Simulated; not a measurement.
# How Rh (Rhodium, Fm-3m) expands on warming, part 2 of 4

Aim: the lattice, expansion, heat capacity and bulk modulus of Rhodium as it warms.

DFT PBEsol, scalar-relativistic, plane waves, PAW.

So far. Step 2 (A first coarse run): The start is under -2.7 GPa at this level and looks like a metal on this mesh. Step 4 (Tight relaxation): The residual pressure is 8.6e-5 GPa, small enough for phonons.

The database entry behind the starting cell differs from later determinations by our own check (an axis about 0.2 % short against later determinations), so it need not match the best structure at ambient conditions.

## 5. The quasi-harmonic study, cutoff 487.2 eV, k-mesh 21×21×21

The study relaxes the crystal at several strains, solves the phonons on some of them and minimises the free energy at each temperature (static energy, vibrations, the electrons in a metal, and PV under a set pressure); the q-mesh sets how far the force constants reach.

The input, input.yaml:

```yaml
crystal:
  lattice:
    - [0.0, 1.8897979412, 1.8897979412]
    - [1.8897979412, 0.0, 1.8897979412]
    - [1.8897979412, 1.8897979412, 0.0]
  atoms:
    - { symbol: Rh, position: [0.0, 0.0, 0.0] }
kpoints:
  mp_grid: { grid: [21, 21, 21] }
hamiltonian:
  xc: pbesol
scf:
  occupations: { method: methfessel_paxton, width: 0.2 }
  lower_state_search: "off"
output:
  eigenvalues: true
phonons:
  method: dfpt
  qmesh: [3, 3, 3]
  temperatures: { t_max: 1200.0, t_step: 50 }
  thermal_expansion: {}
```

Launch:

```sh
dft run input.yaml --threads 8 --pin off --max-ram 16384MiB --backend cpu --events-out ev --progress --plain --runs-dir out
```

Numbers of over 12 decimals in the logs are rounded to 6 here.

Log:

```text
[...]
Crystal: 1 atoms, lattice volume = 13.498 Å³
Basis set: ecut = 487.2 eV, 331 PW (Γ), exchange–correlation on 40×40×40 points (8 copies of the dense FFT grid, shifted against one another)
Bands: 13, of which v1, the nominal top of the filled ones, is band 9 counted from 1 (8 counted from 0)
Symmetry: 48 space group operations
[...]
k-points: 286 of 9261
[...]
SCF iter   1: F=—  HF=-6338.750945 eV  |F-HF|=—  |Δ(HF+E_count)|=         —  Δρ=1.00e-2  dr2=1.11e-2  ethr=1.77e-3  ⟨swp⟩=4.7  Hψ=19989  notcnv=0
[...]
SCF iter   7: F=-6338.747640 eV  HF=-6338.747640 eV  |F-HF|=9.09e-13  |Δ(HF+E_count)|=    0.00e0  S|Δr|=    0.00e0  Δρ=1.90e-7  dr2=1.64e-12  ethr=1.00e-12  ⟨swp⟩=5.7  Hψ=15373  notcnv=0
SCF 1 converged in 7 iterations: F = -6338.747640 eV  dr2 = 1.64e-12
[...]
relax step   1: F+E_penalty+E_count = -6338.74763993 eV  Δ(F+E_penalty+E_count) = +0.000e0 eV  max|allowed force component| = 0.000e0 eV/Å  Δτ_max = 0.0000 Å  (7 SCF iters, accepted)
SCF converged after 7 iterations
[...]
Free energy (F): -6338.747640 eV
[...]
Internal energy: -6338.749026 eV  (E = F + TS)
E sigma→0 (E₀):  -6338.747986 eV
Entropy (-TS):   0.001386 eV (1.386 meV/atom)
Fermi energy:    22.773884 eV
[...]
--- Stress (GPa, compression-positive) ---
       -0.054512       0.000000       0.000000
        0.000000      -0.054512       0.000000
       -0.000000      -0.000000      -0.054512
  P = ⅓ Tr σ = -0.0545 GPa (-0.545 kbar)
--- Band table (eV; the first three rows and the last of 286) ---
  k-point 0: bands = [... 5 lower, 19.5828, 19.5828, 19.5828, 21.7564, 21.7564, 38.4868, 43.9076, 43.9076]
  k-point 1: bands = [... 5 lower, 19.5400, 19.6203, 19.6203, 21.7348, 21.7348, 38.6242, 43.4120, 44.0445]
  k-point 2: bands = [... 5 lower, 19.4270, 19.7224, 19.7224, 21.6830, 21.6830, 39.0064, 42.2933, 44.4464]
  k-point 285: bands = [... 5 lower, 18.6392, 19.0249, 21.5443, 23.7598, 31.8201, 32.8480, 34.2830, 35.7395]
── thermal expansion: 3 new cells, 3 in all ──
thermal expansion: relaxation of cell 2
thermal expansion: relaxation of cell 3
── thermal expansion: 2 new cells, 5 in all ──
thermal expansion: relaxation of cell 4
thermal expansion: electrons of cell 4
thermal expansion: phonons of cell 4
thermal expansion: relaxation of cell 5
thermal expansion: electrons of cell 1
thermal expansion: electrons of cell 2
thermal expansion: electrons of cell 3
thermal expansion: electrons of cell 5
thermal expansion: phonons of cell 5
── thermal expansion: 5 new cells, 10 in all ──
thermal expansion: relaxation of cell 6
thermal expansion: relaxation of cell 7
thermal expansion: relaxation of cell 8
thermal expansion: relaxation of cell 9
thermal expansion: relaxation of cell 10
thermal expansion: electrons of cell 6
thermal expansion: electrons of cell 7
thermal expansion: electrons of cell 8
thermal expansion: electrons of cell 9
thermal expansion: electrons of cell 10
thermal expansion: phonons of cell 6
thermal expansion: phonons of cell 7
--- Relaxed structure (1 steps of the walk, 1 accepted, 0 SCFs on fresh bases) ---
  F+E_penalty+E_count = -6338.74763993 eV   max|allowed force component| = 0.000e0 eV/Å
  atoms:
    - { symbol: Rh, position: [0.0, 0.0, 0.0] }
--- Thermal expansion: 10 cells in 3 rounds, 0 GPa ---
  no lower state was looked for at cell 4: scf.lower_state_search: off
  without vibrations: a 2.67245, b 2.67245, c 2.67245 Å, V 13.4962 Å³, B 296.06 GPa
  at 0 K: a 2.67531, b 2.67531, c 2.67531 Å, V 13.5396 Å³, B 292.69 GPa
  zero-point expansion: a +0.107, b +0.107, c +0.107, V +0.322 %
      T/K        a/Å        b/Å        c/Å       V/Å³ | expansion of a, b, c, V (1e-6/K)   | that of V in the mean from 25 °C | C_P, C_V (J/mol K of the cell) | B_T, B_S (GPa)
     0.00    2.67531    2.67531    2.67531    13.5396 |    0.00    0.00    0.00    0.00 |   16.88 |     0.000     0.000 |   292.69   292.69
   150.00    2.67668    2.67668    2.67668    13.5604 |    6.90    6.90    6.90   20.71 |   23.67 |    20.534    20.382 |   288.93   291.08
   298.15    2.67981    2.67981    2.67981    13.6081 |    8.54    8.54    8.54   25.61 |       - |    24.885    24.432 |   282.17   287.39
   400.00    2.68221    2.68221    2.68221    13.6447 |    9.02    9.02    9.02   27.07 |   26.42 |    26.037    25.369 |   277.27   284.57
   550.00    2.68596    2.68596    2.68596    13.7020 |    9.59    9.59    9.59   28.76 |   27.40 |    27.251    26.238 |   269.79   280.20
   700.00    2.68994    2.68994    2.68994    13.7629 |   10.12   10.12   10.12   30.37 |   28.31 |    28.338    26.936 |   261.97   275.60
   850.00    2.69414    2.69414    2.69414    13.8275 |   10.69   10.69   10.69   32.06 |   29.21 |    29.438    27.592 |   253.80   270.78
  1000.00    2.69858    2.69858    2.69858    13.8961 |   11.30   11.30   11.30   33.91 |   30.15 |    30.592    28.233 |   245.25   265.75
  1150.00    2.70329    2.70329    2.70329    13.9690 |   11.98   11.98   11.98   35.93 |   31.13 |    31.810    28.859 |   236.31   260.48
  1200.00    2.70493    2.70493    2.70493    13.9944 |   12.22   12.22   12.22   36.65 |   31.47 |    32.232    29.063 |   233.24   258.67
  the static fit leaves 0.002 meV an atom of the energies and, of the stresses, 0.000 GPa of each cell's largest along a strain (root mean squares over the cells), whose Pulay part it has at -0.049 GPa
  vibrations' free energy: its fit passes through its cells
  the electrons' free energy at temperature is in it; its fit leaves 0.0013 meV an atom at the most
  free energies summed between the sampled wave vectors
  estimated error of the fitted expansion in any direction: up to 0.014e-6/K, at 1200 K, with few degrees of freedom (an estimate, not a bound: it was exceeded on models of known expansion)
  by sums over the sampled wave vectors an expansion of the volume parts by up to 1.46e-6/K
  by a static energy of one degree less an expansion of the volume parts by up to 0.07e-6/K
```

Elapsed: 5 min, on 8 threads of Arm Neoverse V1, shared host; peak memory 2.6 GiB; 35 min of CPU time.

This step gave:

| Item | Value |
| --- | --- |
| pressure | -0.05451 GPa |
| volume expansion coefficient at 298 K | 25.61 1e-6/K |
| C_P at 298 K | 24.89 J/mol-atom/K |
| entropy at 298 K | 32.39 J/mol-atom/K |
| isothermal bulk modulus at 298 K | 282.2 GPa |
| Grüneisen parameter at 298 K | 2.424 |
| volume at 298 K | 13.61 Å³/atom |
| principal linear expansion coefficients at 298 K | 8.537, 8.537, 8.537 1e-6/K |

Strained cells of the study; zero-point energy where phonons were solved; the pressures are stresses at a fixed cutoff and can carry an offset from the finite basis. Expansion cells, by row:

```
cell  |a| (Å)  |b| (Å)  |c| (Å)  V (Å³/atom)  E - E_lowest (meV/atom)  pressure, compression positive (GPa)  gap (eV)  zero-point energy (meV/atom)
   1    2.673    2.673    2.673         13.5                        0                                -0.104         -                             -
   2    2.694    2.694    2.694        13.82                    7.058                                -6.755         -                             -
   3    2.651    2.651    2.651        13.18                    7.195                                 7.414         -                             -
   4    2.673    2.673    2.673         13.5                    0.001                                -0.137         -                         32.06
   5    2.686    2.686    2.686         13.7                    2.856                                -4.395         -                         30.87
   6    2.701    2.701    2.701        13.93                    12.34                                -8.773         -                         29.55
   7    2.715    2.715    2.715        14.16                    27.14                                -12.57         -                         28.31
   8    2.646    2.646    2.646         13.1                    11.29                                 9.413         -                             -
   9    2.659    2.659    2.659         13.3                    2.721                                 4.459         -                             -
  10    2.737    2.737    2.737         14.5                    59.33                                -17.68         -                             -
```

Quasi-harmonic; a, b, c are the run's own cell vectors. Expansion, by row:

```
T (K)  a (Å)  b (Å)  c (Å)  alpha (deg)  beta (deg)  gamma (deg)  cell volume (Å³/cell)  alpha_a (1e-6/K)  alpha_b (1e-6/K)  alpha_c (1e-6/K)  alpha_V (1e-6/K)  C_P (J/mol-atom/K)  C_V (J/mol-atom/K)  S (J/mol-atom/K)  B_T (GPa)  B_S (GPa)  Grueneisen  extrapolation  fit error (1e-6/K)
    0  2.675  2.675  2.675           60          60           60                  13.54                 0                 0                 0                 0                   0                   0                 0      292.7      292.7           -              0                   0
   50  2.675  2.675  2.675           60          60           60                  13.54              1.69              1.69              1.69              5.08               5.452               5.449             1.834      292.5      292.6       2.221              0                   0
  100  2.676  2.676  2.676           60          60           60                  13.55              5.22              5.22              5.22             15.66                15.8               15.74             9.158        291      292.1       2.362              0                   0
  150  2.677  2.677  2.677           60          60           60                  13.56               6.9               6.9               6.9             20.71               20.53               20.38             16.59      288.9      291.1       2.397              0                   0
  200  2.678  2.678  2.678           60          60           60                  13.58              7.73              7.73              7.73             23.19               22.79               22.54             22.84      286.7      289.9       2.411              0                   0
  250  2.679  2.679  2.679           60          60           60                  13.59              8.21              8.21              8.21             24.64               24.07               23.72             28.07      284.4      288.7       2.419              0                   0
298.1   2.68   2.68   2.68           60          60           60                  13.61              8.54              8.54              8.54             25.61               24.89               24.43             32.39      282.2      287.4       2.424              0                   0
  300   2.68   2.68   2.68           60          60           60                  13.61              8.55              8.55              8.55             25.64               24.91               24.45             32.54      282.1      287.3       2.424              0                   0
  350  2.681  2.681  2.681           60          60           60                  13.63              8.81              8.81              8.81             26.42               25.53               24.97             36.43      279.7        286       2.428              0                0.01
  400  2.682  2.682  2.682           60          60           60                  13.64              9.02              9.02              9.02             27.07               26.04               25.37             39.87      277.3      284.6       2.431              0                0.01
  450  2.683  2.683  2.683           60          60           60                  13.66              9.22              9.22              9.22             27.66               26.48                25.7             42.97      274.8      283.1       2.434              0                0.01
  500  2.685  2.685  2.685           60          60           60                  13.68              9.41              9.41              9.41             28.22               26.87               25.98             45.78      272.3      281.7       2.437              0                0.01
  550  2.686  2.686  2.686           60          60           60                   13.7              9.59              9.59              9.59             28.76               27.25               26.24             48.36      269.8      280.2        2.44              0                0.01
  600  2.687  2.687  2.687           60          60           60                  13.72              9.76              9.76              9.76             29.29               27.62               26.48             50.74      267.2      278.7       2.443              0                0.01
  650  2.689  2.689  2.689           60          60           60                  13.74              9.94              9.94              9.94             29.83               27.98               26.71             52.97      264.6      277.2       2.445              0                0.01
  700   2.69   2.69   2.69           60          60           60                  13.76             10.12             10.12             10.12             30.37               28.34               26.94             55.05        262      275.6       2.448              0                0.01
  750  2.691  2.691  2.691           60          60           60                  13.78             10.31             10.31             10.31             30.92                28.7               27.16             57.02      259.3        274        2.45              0                0.01
  800  2.693  2.693  2.693           60          60           60                  13.81             10.49             10.49             10.49             31.48               29.07               27.38             58.88      256.6      272.4       2.453              0                0.01
  850  2.694  2.694  2.694           60          60           60                  13.83             10.69             10.69             10.69             32.06               29.44               27.59             60.66      253.8      270.8       2.456              0                0.01
  900  2.696  2.696  2.696           60          60           60                  13.85             10.89             10.89             10.89             32.66               29.82               27.81             62.35        251      269.1       2.459              0                0.01
  950  2.697  2.697  2.697           60          60           60                  13.87             11.09             11.09             11.09             33.27                30.2               28.02             63.97      248.1      267.4       2.462              0                0.01
 1000  2.699  2.699  2.699           60          60           60                   13.9              11.3              11.3              11.3             33.91               30.59               28.23             65.53      245.2      265.8       2.465              0                0.01
 1050    2.7    2.7    2.7           60          60           60                  13.92             11.52             11.52             11.52             34.56               30.99               28.44             67.04      242.3        264       2.468              0                0.01
 1100  2.702  2.702  2.702           60          60           60                  13.94             11.74             11.74             11.74             35.23                31.4               28.65             68.49      239.3      262.3       2.471              0                0.01
 1150  2.703  2.703  2.703           60          60           60                  13.97             11.98             11.98             11.98             35.93               31.81               28.86             69.89      236.3      260.5       2.475              0                0.01
 1200  2.705  2.705  2.705           60          60           60                  13.99             12.22             12.22             12.22             36.65               32.23               29.06             71.25      233.2      258.7       2.479              0                0.01
```

Expansion coefficient against temperature; values in 1e-6/K:

```
temperature (K)  volume  principal 1
              0       0            0
             50    5.08         1.69
            100    15.7         5.22
            150    20.7          6.9
            200    23.2         7.73
            250    24.6         8.21
            298    25.6         8.54
            300    25.6         8.55
            350    26.4         8.81
            400    27.1         9.02
            450    27.7         9.22
            500    28.2         9.41
            550    28.8         9.59
            600    29.3         9.76
            650    29.8         9.94
            700    30.4         10.1
            750    30.9         10.3
            800    31.5         10.5
            850    32.1         10.7
            900    32.7         10.9
            950    33.3         11.1
           1000    33.9         11.3
           1050    34.6         11.5
           1100    35.2         11.7
           1150    35.9         12.0
           1200    36.6         12.2
```

At 298 K the volume expansion is 25.6 × 10⁻⁶/K and B_T is 282 GPa. The q-mesh is coarse, so this is a first estimate. The program raised the cutoff to 487.2 eV by itself: with no cutoff typed, the study takes about 1.16 times the default for its relaxations and scales it with the volume for the phonons.

(Part 2 of 4 ends here.)

[Logs are printed without paths, hosts, clocks, repeated set-up lines and the standing remarks that a program may print on its own settings, such as how far it seeks lower states.]

[Hosts, paths, dates, database ids (printed as entryN), source tags and the programs' standing remarks are cut or masked in the printed files.]

[A step with changed settings may run another functional than the one named; its input shows which.]
